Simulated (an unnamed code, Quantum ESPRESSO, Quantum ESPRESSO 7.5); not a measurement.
## Band edges of 1T-HgF2, 1 layer under strain

Wanted: deformation of the bands of 1T-HgF2, 1 layer, driven from Python.

Method: plane-wave DFT, PBE, GBRV ultrasoft pseudopotentials (geometry by the unnamed code with PAW datasets; geometry under PBE), in Quantum ESPRESSO 7.5.

Report form: the programs' logs are mostly left out.

## (1) The structure

The cell holds 3 atoms: 2 F and 1 Hg. Its edges and angles: a = 2.568 Å, b = 2.568 Å, c = 17.193 Å, α = 90.0°, β = 90.0°, γ = 120.0°. It derives from HgF2. Vacuum lies along c.

This sheet is a model structure: its symmetry is held, and its stability is not tested here.

## (2) Geometry from the unnamed code

The geometry comes first, from a plane-wave PAW code, so that the later runs on this slab share one structure.

input.yaml

```yaml
crystal:
  lattice:
    - [2.568164, 0.0, 0.0]
    - [-1.284082, 2.2240952651, 0.0]
    - [0.0, 0.0, 17.1925758578]
  atoms:
    - { symbol: F, position: [0.6666666667, 0.3333333333, 0.4362348064] }
    - { symbol: Hg, position: [0.0, 0.0, 0.5] }
    - { symbol: F, position: [0.3333333333, 0.6666666667, 0.5637651936] }
kpoints:
  mp_grid: { grid: [12, 12, 1] }
hamiltonian:
  xc: pbe
scf:
  occupations: { method: fermi_dirac, width: 0.05 }
  convergence: { dr2_threshold: 1.0e-08 }
efield:
  axis: 3
  dipole_correction: true
  ramp_position: 0.97
  ramp_width: 0.04
relax:
  f_tol: 0.01
  cell: { fix: [c, alpha, beta] }
output:
  write_potential: true
  write_density: true
  volumetric_format: npy
```

The run is started by

```bash
$ dft run input.yaml --threads 2 --pin off --max-ram 4096MiB --backend cpu --events-out ev --progress --plain --runs-dir out
```

It took 63 s on 2 threads of Arm Neoverse V1, shared host; peak memory 0.42 GiB.

The steps of the relaxation (22 of 24):

| step | energy less that of the first step (eV) | largest force component (eV/Å) | pressure (GPa) | volume (Å³) |
| --- | --- | --- | --- | --- |
| 1 | 0.0000 | 20.4822 | 85.59 | 98.20 |
| 2 | -8.8950 | 8.9085 | 38.47 | 106.65 |
| 3 | -12.1130 | 3.6440 | 16.62 | 117.02 |
| 4 | -13.1660 | 1.3701 | 5.73 | 127.83 |
| 5 | -13.3680 | 0.3868 | 0.23 | 135.25 |
| 6 | -13.3846 | 0.0635 | -0.40 | 134.43 |
| 8 | -13.3850 | 0.0002 | -0.59 | 134.47 |
| 9* | -13.9081 | 0.0215 | 4.03 | 134.47 |
| 10 | -14.2393 | 0.0388 | 2.84 | 145.40 |
| 11 | -14.4719 | 0.1739 | 1.28 | 157.39 |
| 12 | -14.5711 | 0.1206 | -0.13 | 169.75 |
| 13 | -14.5710 | 0.0168 | -0.31 | 172.79 |
| 14 | -14.5722 | 0.0110 | -0.17 | 172.30 |
| 15 | -14.5720 | 0.0001 | -0.21 | 172.42 |
| 16* | -14.8327 | 0.0109 | 1.57 | 172.42 |
| 17 | -14.9494 | 0.0029 | 0.93 | 183.80 |
| 19 | -14.9842 | 0.0010 | -0.02 | 197.74 |
| 20* | -15.0442 | 0.0036 | 0.26 | 197.74 |
| 21 | -15.0464 | 0.0023 | 0.06 | 201.30 |
| 22 | -15.0453 | 0.0122 | 0.02 | 202.80 |
| 23 | -15.0455 | 0.0006 | 0.00 | 202.64 |
| 24* | -15.0503 | 0.0002 | 0.01 | 202.64 |

Relaxation steps marked * repeat the geometry before them on a plane-wave basis chosen anew for their cell, so energy and pressure can jump there. Other such steps can lie between the rows shown.

| cell as run | before | after | change |
| --- | --- | --- | --- |
| a (Å) | 2.568 | 3.689 | +43.6 % |
| b (Å) | 2.568 | 3.689 | +43.6 % |

The atoms that moved most (Å, along periodic axes as changes of fractional coordinates times the final cell, across vacuum about the mean position):

| atom | dx | dy | dz | length |
| --- | --- | --- | --- | --- |
| F1 | 0.000 | 0.000 | 0.098 | 0.098 |
| F3 | 0.000 | 0.000 | -0.098 | 0.098 |

Final coordinates:

```xyz
3
Lattice="3.6891 0.0000 0.0000 -1.8446 3.1949 0.0000 0.0000 0.0000 17.1926" Properties=species:S:1:pos:R:3
F     1.8446    1.0650    7.5976
Hg    0.0000    0.0000    8.5963
F     0.0000    2.1299    9.5950
```

Numbers from this step:

- free energy: -15428.6628 eV
- Fermi energy: -3.974 eV
- gap by band count: 1.848 eV
- symmetry operations: 6
- dipole along the normal: -1.56e-5 e·Å
- vacuum level at the upper face over a Fermi level inside the gap: 7.180 eV
- vacuum level at the lower face over a Fermi level inside the gap: 7.180 eV

## (3) The script

Under ESM bc1 levels count from the vacuum, or from the mean of the two vacuum levels where the sheet has a dipole, so band edges at unlike strains can be compared.

Level of this step: plane-wave DFT, PBE, GBRV ultrasoft pseudopotentials (Quantum ESPRESSO 7.5).

run.py

```python
import json
import numpy as np
from ase import Atoms
from ase.calculators.espresso import Espresso, EspressoProfile

profile = EspressoProfile(command='mpirun -n 2 pw.x -nk 2', pseudo_dir='../pseudo')
pseudopotentials = {'F': 'f_pbe_v1.4.uspp.F.UPF', 'Hg': 'hg_pbe_v1.uspp.F.UPF'}
system = {'ecutwfc': 40, 'ecutrho': 200, 'occupations': 'smearing', 'smearing': 'fd', 'degauss': 0.002}


def calculator(name, kpts, **extra):
    data = dict(control=dict(tprnfor=True, verbosity='high', disk_io='none'),
                system=system | extra,
                electrons=dict(conv_thr=1e-09, mixing_beta=0.4, mixing_mode='plain',
                               electron_maxstep=100))
    return Espresso(profile=profile, directory=name, pseudopotentials=pseudopotentials, kpts=kpts, input_data=data)


def centre(atoms):
    z = atoms.positions[:, 2]
    atoms.positions[:, 2] -= (z.max() + z.min()) / 2  # ESM wants the slab about z = 0
    return atoms

sheet = Atoms(
    ['F', 'Hg', 'F'],
    scaled_positions=[
        [0.6666666667, 0.3333333333, 0.4419101807],
        [0.0000000000, 0.0000000000, 0.4999993135],
        [0.3333333333, 0.6666666667, 0.5580905058]],
    cell=[
        [3.689138752440, 0.000000000000, 0.000000000000],
        [-1.844569376220, 3.194887877699, 0.000000000000],
        [0.000000000000, 0.000000000000, 17.192575857800]],
    pbc=True)

rows = []
for strain in [-0.03, -0.015, 0.0, 0.015, 0.03]:
    atoms = sheet.copy()
    atoms.set_cell(sheet.cell.array * [[1 + strain], [1 + strain], [1]], scale_atoms=True)
    atoms = centre(atoms)
    atoms.calc = calculator(f's{strain:+.3f}', (18, 18, 1), assume_isolated='esm', esm_bc='bc1', nbnd=17)
    energy = atoms.get_potential_energy()
    levels = np.array([atoms.calc.get_eigenvalues(kpt=i) for i in range(len(atoms.calc.get_ibz_k_points()))])
    top, bottom = levels[:, 12].max(), levels[:, 13].min()
    direct = (levels[:, 13] - levels[:, 12]).min()
    rows.append([strain, energy, top, bottom, direct])
    print(f'strain {strain:+.3f}: E = {energy:.5f} eV, valence top {top:.3f}, conduction bottom {bottom:.3f}, '
          f'gap {bottom - top:.3f}, least direct gap {direct:.3f} eV')

x, energy, top, bottom, direct = np.array(rows).T
area = np.linalg.norm(np.cross(*sheet.cell[:2]))
stiffness = np.polyfit(x, energy, 2)[0] / area * 16.0218  # C11 + C12, heights clamped
print(f'valence and conduction edges move by {np.polyfit(x, top, 1)[0]:.2f} and {np.polyfit(x, bottom, 1)[0]:.2f} eV per unit biaxial strain')
print(f'C11 + C12 with clamped heights: {stiffness:.1f} N/m')
json.dump(dict(rows=rows, stiffness=stiffness), open('result.json', 'w'))
```

The run is started by

```bash
$ OMP_NUM_THREADS=1 python run.py
```

This step gave:

- biaxial stiffness: 100.7 N/m

The band edge from the vacuum level by biaxial strain:

| biaxial strain (%) | valence top (eV) | conduction bottom (eV) |
| --- | --- | --- |
| -3.00 | -7.89 | -6.11 |
| -1.50 | -8.02 | -6.25 |
| 0.00 | -8.15 | -6.38 |
| 1.50 | -8.26 | -6.50 |
| 3.00 | -8.36 | -6.62 |

Table of gap by biaxial strain:

| biaxial strain (%) | on the mesh (eV) | least direct (eV) |
| --- | --- | --- |
| -3.00 | 1.77 | 1.77 |
| -1.50 | 1.77 | 1.77 |
| 0.00 | 1.77 | 1.77 |
| 1.50 | 1.76 | 1.76 |
| 3.00 | 1.74 | 1.74 |

The energy over the lowest by biaxial strain:

| biaxial strain (%) | energy over the lowest (meV) |
| --- | --- |
| -3.00 | 83.4 |
| -1.50 | 22.5 |
| 0.00 | 0 |
| 1.50 | 10.6 |
| 3.00 | 49.8 |

## (4) Running the series: PBEsol, GBRV ultrasoft

Level of this step: plane-wave DFT, PBEsol, GBRV ultrasoft pseudopotentials (Quantum ESPRESSO 7.5).

run.py is the input of step 3 with these lines changed:

```diff
@@ -6,3 +6,3 @@
 profile = EspressoProfile(command='mpirun -n 2 pw.x -nk 2', pseudo_dir='../pseudo')
-pseudopotentials = {'F': 'f_pbe_v1.4.uspp.F.UPF', 'Hg': 'hg_pbe_v1.uspp.F.UPF'}
+pseudopotentials = {'F': 'f_pbesol_v1.4.uspp.F.UPF', 'Hg': 'hg_pbesol_v1.uspp.F.UPF'}
 system = {'ecutwfc': 40, 'ecutrho': 200, 'occupations': 'smearing', 'smearing': 'fd', 'degauss': 0.002}
```

The run is started by

```bash
$ OMP_NUM_THREADS=1 python run.py
```

Numbers from this step:

* biaxial stiffness: 93.84 N/m

Band edge from the vacuum level against biaxial strain:

| biaxial strain (%) | valence top (eV) | conduction bottom (eV) |
| --- | --- | --- |
| -3.00 | -7.93 | -6.21 |
| -1.50 | -8.06 | -6.34 |
| 0.00 | -8.19 | -6.47 |
| 1.50 | -8.30 | -6.59 |
| 3.00 | -8.40 | -6.71 |

Gap against biaxial strain:

| biaxial strain (%) | on the mesh (eV) | least direct (eV) |
| --- | --- | --- |
| -3.00 | 1.72 | 1.72 |
| -1.50 | 1.72 | 1.72 |
| 0.00 | 1.72 | 1.72 |
| 1.50 | 1.71 | 1.71 |
| 3.00 | 1.69 | 1.69 |

The energy over the lowest by biaxial strain:

| biaxial strain (%) | energy over the lowest (meV) |
| --- | --- |
| -3.00 | 13.5 |
| -1.50 | 0 |
| 0.00 | 22.5 |
| 1.50 | 75.8 |
| 3.00 | 156 |

## (5) A check by hand

Under equal strain ε in the plane, E = A (C11 + C12) ε². From the points at ±1.5 %: d²E/dε² = (22.54 + 10.61 − 2 × 0.00) meV / 0.015² = 147 eV, and 147/(2 × 11.786 Å²) × 16.02 = 100 N/m.

## (6) Results

| Item | Value |
| --- | --- |
| C11 + C12, heights clamped, PBE, GBRV ultrasoft | 101 N/m |
| gap on the mesh at zero strain, PBE, GBRV ultrasoft | 1.77 eV |
| valence top below the vacuum at zero strain, PBE, GBRV ultrasoft | 8.15 eV |
| shift of the valence top per unit biaxial strain, PBE, GBRV ultrasoft | -7.9 eV |
| shift of the conduction bottom per unit biaxial strain, PBE, GBRV ultrasoft | -8.4 eV |
| C11 + C12, heights clamped, PBEsol, GBRV ultrasoft | 94 N/m |
| gap on the mesh at zero strain, PBEsol, GBRV ultrasoft | 1.72 eV |
| valence top below the vacuum at zero strain, PBEsol, GBRV ultrasoft | 8.19 eV |
| shift of the valence top per unit biaxial strain, PBEsol, GBRV ultrasoft | -7.8 eV |
| shift of the conduction bottom per unit biaxial strain, PBEsol, GBRV ultrasoft | -8.3 eV |

What this shows: The sheet's biaxial stiffness comes to 101 N/m and its gap at zero strain to 1.77 eV (PBE, GBRV ultrasoft). From −3 % to +3 % the gap on the mesh goes from 1.77 to 1.74 eV; it is direct at every strain. Heights are clamped under strain, which makes a sheet with several atomic planes too stiff. Zero strain is the PBE cell; under PBEsol the energy is lowest near -1.7 %, so its stiffness is taken away from its own minimum. Semilocal gaps are too small. Spin-orbit coupling is left out; depending on the atoms that carry the levels of interest, it can split and shift them by tenths of an eV to an eV or more.

[Logs are printed without paths, hosts, clocks, repeated set-up lines and the standing remarks that a program may print on its own settings, such as how far it seeks lower states.]

[Hosts, paths, dates, database ids (printed as entryN), source tags and the programs' standing remarks are cut or masked in the printed files.]

[Maps of the electrostatic potential energy from the unnamed code leave out the sawtooth potential of an applied field or a dipole correction, so their vacuum need not be flat; planar profiles and work functions include it.]
